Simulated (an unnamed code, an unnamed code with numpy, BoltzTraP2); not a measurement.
# Band extrema and thermoelectric coefficients of KRbF2 (invented, alpha-NaFeO2 type), part 3 of 4

How do electrons and holes move in KRbF2 (invented, alpha-NaFeO2 type)? Find the band edges, their curvature and the transport coefficients against doping.

unnamed code; DFT PBE, scalar-relativistic, plane waves, PAW.

So far, gap on the ground-state mesh (eV): step 2 (a first look on a coarse mesh) 5.80; step 3 (relaxing the structure) 5.72; step 4 (tight relaxation) 5.72; step 8 (curvature at the band edges) 5.72.

### Step 9. Boltzmann transport at constant relaxation time

Boltzmann transport with one relaxation time: doping only moves the chemical potential, and τ drops out of the Seebeck and Hall coefficients.

This step: DFT PBE, scalar-relativistic, plane waves, PAW (unnamed code with numpy post-processing).

This step gave:

```
hole density-of-states mass at 300 K     : 32.1 m_e, all valleys
electron density-of-states mass at 300 K : 0.516 m_e, all valleys; rough where light
gap used                                 : 5.719 eV
```

Rigid bands, constant relaxation time; rows that the mesh does not resolve are left out; y agrees with x. Transport, by row, the first 40 of 48 rows:

```
T (K)  doping (cm^-3, + holes)  mu - E_VBM (eV)  S x (uV/K)  S z (uV/K)  sigma/tau x (1/(Ω m s))  sigma/tau z (1/(Ω m s))  kappa_e/tau x (W/(m K s))  kappa_e/tau z (W/(m K s))  S² sigma/tau x (W/(m K² s))  S² sigma/tau z (W/(m K² s))  R_H, B along z (cm³/C)  Lorenz number (1e-8 V²/K²)  conductivity mass (m_e)  minority/majority carriers  mean S with tau ~ 1/DOS (uV/K)
  300                 -1.00e21            6.365       -16.6       -16.2                  4.64e19                  4.42e19                    3.38e14                    3.21e14                      1.27e10                      1.16e10                -0.00623                        2.43                    0.617                   5.30e-107                            -8.2
  300                 -3.00e20            6.022       -35.4       -35.3                  1.53e19                  1.47e19                    1.09e14                    1.05e14                      1.91e10                      1.83e10                 -0.0208                        2.38                    0.561                   1.00e-100                           -21.1
  300                 -1.00e20            5.865       -70.6       -70.4                  5.30e18                  5.12e18                    3.59e13                    3.46e13                      2.64e10                      2.54e10                 -0.0624                        2.25                    0.538                    1.40e-97                             -47
  300                 -3.00e19            5.777      -136.8      -136.5                  1.62e18                  1.57e18                    9.98e12                    9.64e12                      3.03e10                      2.92e10                  -0.208                        2.05                    0.527                    1.30e-95                          -101.9
  300                 -1.00e19            5.731      -217.1      -216.7                  5.44e17                  5.28e17                    3.15e12                    3.05e12                      2.57e10                      2.48e10                  -0.624                        1.93                    0.523                    2.40e-94                          -175.6
  300                 -3.00e18            5.693      -315.4      -314.9                  1.64e17                  1.59e17                    9.20e11                    8.92e11                      1.63e10                      1.58e10                   -2.08                        1.87                    0.522                    3.50e-93                          -270.6
  300                 -1.00e18            5.662      -408.4      -407.9                  5.46e16                  5.30e16                    3.04e11                    2.95e11                       9.10e9                       8.82e9                   -6.24                        1.86                    0.521                    3.40e-92                          -362.5
  300                 -1.00e17            5.602      -606.1      -605.6                  5.46e15                  5.30e15                    3.03e10                    2.94e10                       2.01e9                       1.94e9                   -62.4                        1.85                    0.521                    3.50e-90                          -559.7
  300                  1.00e17           0.2774        1131        1135                  3.84e14                  3.65e14                     1.13e9                     1.13e9                       4.92e8                       4.70e8                      25                       0.995                     7.46                    3.50e-90                            1104
  300                  1.00e18           0.2178       932.6       936.7                  3.84e15                  3.65e15                    1.13e10                    1.13e10                       3.34e9                       3.20e9                     2.5                       0.995                     7.46                    3.50e-92                           906.1
  300                  3.00e18           0.1894       837.9       842.1                  1.15e16                  1.09e16                    3.39e10                    3.38e10                       8.10e9                       7.76e9                   0.834                       0.995                     7.46                    3.90e-93                           811.4
  300                  1.00e19           0.1583       734.1       738.3                  3.84e16                  3.65e16                    1.13e11                    1.13e11                      2.07e10                      1.99e10                    0.25                       0.995                     7.46                    3.50e-94                           707.7
  300                  3.00e19           0.1299       639.5       643.6                  1.15e17                  1.09e17                    3.39e11                    3.37e11                      4.71e10                      4.53e10                  0.0834                       0.995                     7.46                    3.90e-95                           613.1
  300                  1.00e20           0.0987       535.7       539.9                  3.84e17                  3.64e17                    1.13e12                    1.12e12                      1.10e11                      1.06e11                  0.0251                       0.996                     7.47                    3.50e-96                           509.6
  300                  3.00e20             0.07       441.1       445.3                  1.15e18                  1.09e18                    3.38e12                    3.37e12                      2.23e11                      2.16e11                 0.00838                       0.998                     7.49                    3.90e-97                           415.8
  300                  1.00e21            0.038       337.4       341.7                  3.78e18                  3.60e18                    1.12e13                    1.12e13                      4.31e11                      4.20e11                 0.00255                           1                     7.57                    3.40e-98                           314.7
  600                 -1.00e21            6.362         -33       -32.2                  4.62e19                  4.40e19                    6.62e14                    6.27e14                      5.04e10                      4.57e10                -0.00624                        2.38                     0.62                    5.10e-53                           -16.5
  600                 -3.00e20            6.015       -69.2       -68.9                  1.52e19                  1.46e19                    2.05e14                    1.97e14                      7.25e10                      6.93e10                 -0.0208                        2.25                    0.565                    1.40e-49                           -43.4
  600                 -1.00e20            5.851      -127.2        -127                  5.24e18                  5.06e18                    6.50e13                    6.27e13                      8.49e10                      8.16e10                 -0.0624                        2.07                    0.544                    1.00e-47                             -92
  600                 -3.00e19            5.745      -213.6      -213.2                  1.60e18                  1.54e18                    1.85e13                    1.78e13                      7.28e10                      7.01e10                  -0.208                        1.93                    0.536                    2.60e-46                          -171.2
  600                 -1.00e19            5.675      -302.6      -302.2                  5.35e17                  5.17e17                    6.01e12                    5.81e12                      4.89e10                      4.72e10                  -0.624                        1.87                    0.533                    3.00e-45                          -257.3
  600                 -3.00e18            5.608      -404.3      -403.9                  1.61e17                  1.55e17                    1.79e12                    1.73e12                      2.63e10                      2.53e10                   -2.08                        1.85                    0.532                    3.60e-44                          -357.8
  600                 -1.00e18             5.55      -498.4      -497.9                  5.36e16                  5.18e16                    5.94e11                    5.74e11                      1.33e10                      1.29e10                   -6.24                        1.85                    0.532                    3.40e-43                          -451.5
  600                 -1.00e17             5.43      -696.5      -696.1                  5.36e15                  5.18e15                    5.93e10                    5.73e10                       2.60e9                       2.51e9                   -62.4                        1.84                    0.532                    3.40e-41                          -649.5
  600                  1.00e17           0.6125        1169        1174                  2.60e14                  2.56e14                     1.03e9                     1.07e9                       3.56e8                       3.53e8                    48.8                       0.671                     10.9                    3.40e-41                               -
  600                  1.00e18           0.4934         971       975.7                  2.60e15                  2.56e15                    1.03e10                    1.07e10                       2.45e9                       2.44e9                    4.88                       0.671                     10.9                    3.40e-43                           982.5
  600                  3.00e18           0.4366       876.3         881                  7.80e15                  7.68e15                    3.08e10                    3.21e10                       5.99e9                       5.96e9                    1.63                       0.671                     10.9                    3.80e-44                           887.9
  600                  1.00e19           0.3743       772.5       777.3                  2.60e16                  2.56e16                    1.03e11                    1.07e11                      1.55e10                      1.55e10                   0.489                       0.671                     10.9                    3.40e-45                           784.1
  600                  3.00e19           0.3175       677.9       682.6                  7.80e16                  7.68e16                    3.08e11                    3.21e11                      3.58e10                      3.58e10                   0.163                       0.671                     10.9                    3.80e-46                           689.5
  600                  1.00e20           0.2552       574.1       578.8                  2.60e17                  2.56e17                    1.03e12                    1.07e12                      8.56e10                      8.57e10                  0.0489                       0.671                     10.9                    3.40e-47                           585.7
  600                  3.00e20           0.1981       479.3         484                  7.78e17                  7.66e17                    3.08e12                    3.21e12                      1.79e11                      1.79e11                  0.0164                       0.673                     10.9                    3.80e-48                           491.2
  600                  1.00e21            0.135       375.3         380                  2.57e18                  2.53e18                    1.03e13                    1.07e13                      3.62e11                      3.66e11                 0.00498                       0.678                       11                    3.30e-49                           387.8
  900                 -1.00e21            6.355       -49.2       -47.7                  4.59e19                  4.36e19                    9.62e14                    9.01e14                      1.11e11                      9.92e10                -0.00624                        2.32                    0.624                    5.90e-35                           -25.1
  900                 -3.00e20            6.003       -99.5       -98.9                  1.50e19                  1.44e19                    2.89e14                    2.77e14                      1.48e11                      1.41e11                 -0.0208                        2.14                    0.571                    1.90e-32                           -65.7
  900                 -1.00e20            5.825      -169.7      -169.3                  5.17e18                  4.98e18                    9.19e13                    8.83e13                      1.49e11                      1.43e11                 -0.0625                        1.97                    0.552                    5.50e-31                          -128.5
  900                 -3.00e19            5.696      -263.1      -262.7                  1.57e18                  1.51e18                    2.66e13                    2.56e13                      1.09e11                      1.05e11                  -0.208                        1.88                    0.545                    9.70e-30                          -217.5
  900                 -1.00e19              5.6      -354.6      -354.2                  5.25e17                  5.07e17                    8.77e12                    8.44e12                      6.60e10                      6.36e10                  -0.625                        1.85                    0.543                    1.00e-28                          -307.3
  900                 -3.00e18            5.503      -457.2      -456.8                  1.58e17                  1.52e17                    2.62e12                    2.52e12                      3.30e10                      3.18e10                   -2.08                        1.84                    0.542                    1.20e-27                          -409.3
  900                 -1.00e18            5.417      -551.6      -551.1                  5.26e16                  5.08e16                    8.72e11                    8.39e11                      1.60e10                      1.54e10                   -6.25                        1.84                    0.542                    1.10e-26                          -503.5
  900                 -1.00e17            5.237      -749.8      -749.4                  5.26e15                  5.08e15                    8.71e10                    8.38e10                       2.96e9                       2.85e9                   -62.5                        1.84                    0.542                    1.10e-24                          -701.7
```

Mean of the diagonal. Seebeck coefficient against p-type doping:

```
p-type doping (cm^-3)  300 K (μV/K)  600 K (μV/K)  900 K (μV/K)
               1.0e17          1132          1171          1188
               1.0e18           934           972           989
               3.0e18           839           878           895
               1.0e19           736           774           791
               3.0e19           641           679           696
               1.0e20           537           576           592
               3.0e20           442           481           498
               1.0e21           339           377           394
```

The density of states has structure finer than the step of the table below, so its rows give means over 0.25 eV, whole bins alone (the curve runs from -1.5 to 7.18 eV). Peaks (eV: height): -0.300: 33.5, -0.100: 46.7.

Density of states against energy, zero at the valence-band maximum; means over each step:

energy (eV), density of states (states/eV/cell) and a bar:
```
    -1.00        0.0 
    -0.75        0.4 #
    -0.50       10.1 ##############
    -0.25       21.6 ##############################
     0.00       15.9 ######################
     0.25        0.0 
     0.50        0.0 
     0.75        0.0 
     1.00        0.0 
     1.25        0.0 
     1.50        0.0 
     1.75        0.0 
     2.00        0.0 
     2.25        0.0 
     2.50        0.0 
     2.75        0.0 
     3.00        0.0 
     3.25        0.0 
     3.50        0.0 
     3.75        0.0 
     4.00        0.0 
     4.25        0.0 
     4.50        0.0 
     4.75        0.0 
     5.00        0.0 
     5.25        0.0 
     5.50        0.0 
     5.75        0.0 
     6.00        0.1 
     6.25        0.2 
     6.50        0.3 
     6.75        0.3 
     7.00        0.4 #
```

Settings: bands on 18×18×18 points, 3245 star functions (5 a point), sums on 120×120×120; no shift of the gap.

The thermal density-of-states mass of electrons, 0.52 mₑ, agrees with 0.51 mₑ from the curvature and the valley count.

Measured cost of this study's runs, whether or not they are used above (unnamed code, PBE, KRbF2, 4 atoms, cutoff 420 eV), all on 2 threads of Intel Xeon Platinum 8259CL at 2.50GHz (Skylake/Cascade Lake), shared host:

| run | k-mesh | dense mesh | runs | wall time |
| --- | --- | --- | --- | --- |
| SCF | 6×6×6 | – | 1 | 1.6 s |
| cell relaxation | 9×9×9 | – | 2 | 11 to 26 s each |
| SCF, dense-mesh levels and bands, from a saved state | 9×9×9 | 18×18×18 | 1 | 20 s |
| SCF and states at listed k-points, from a saved state | 9×9×9 | – | 3 | 4 to 7.7 s each |

(Part 3 of 4 ends here.)

[Launcher and loader lines and one remark on files are left out of these logs.]

[Logs are printed without paths, hosts, clocks, repeated set-up lines and the standing remarks that a program may print on its own settings, such as how far it seeks lower states.]

[Hosts, paths, dates, database ids (printed as entryN), source tags and the programs' standing remarks are cut or masked in the printed files.]
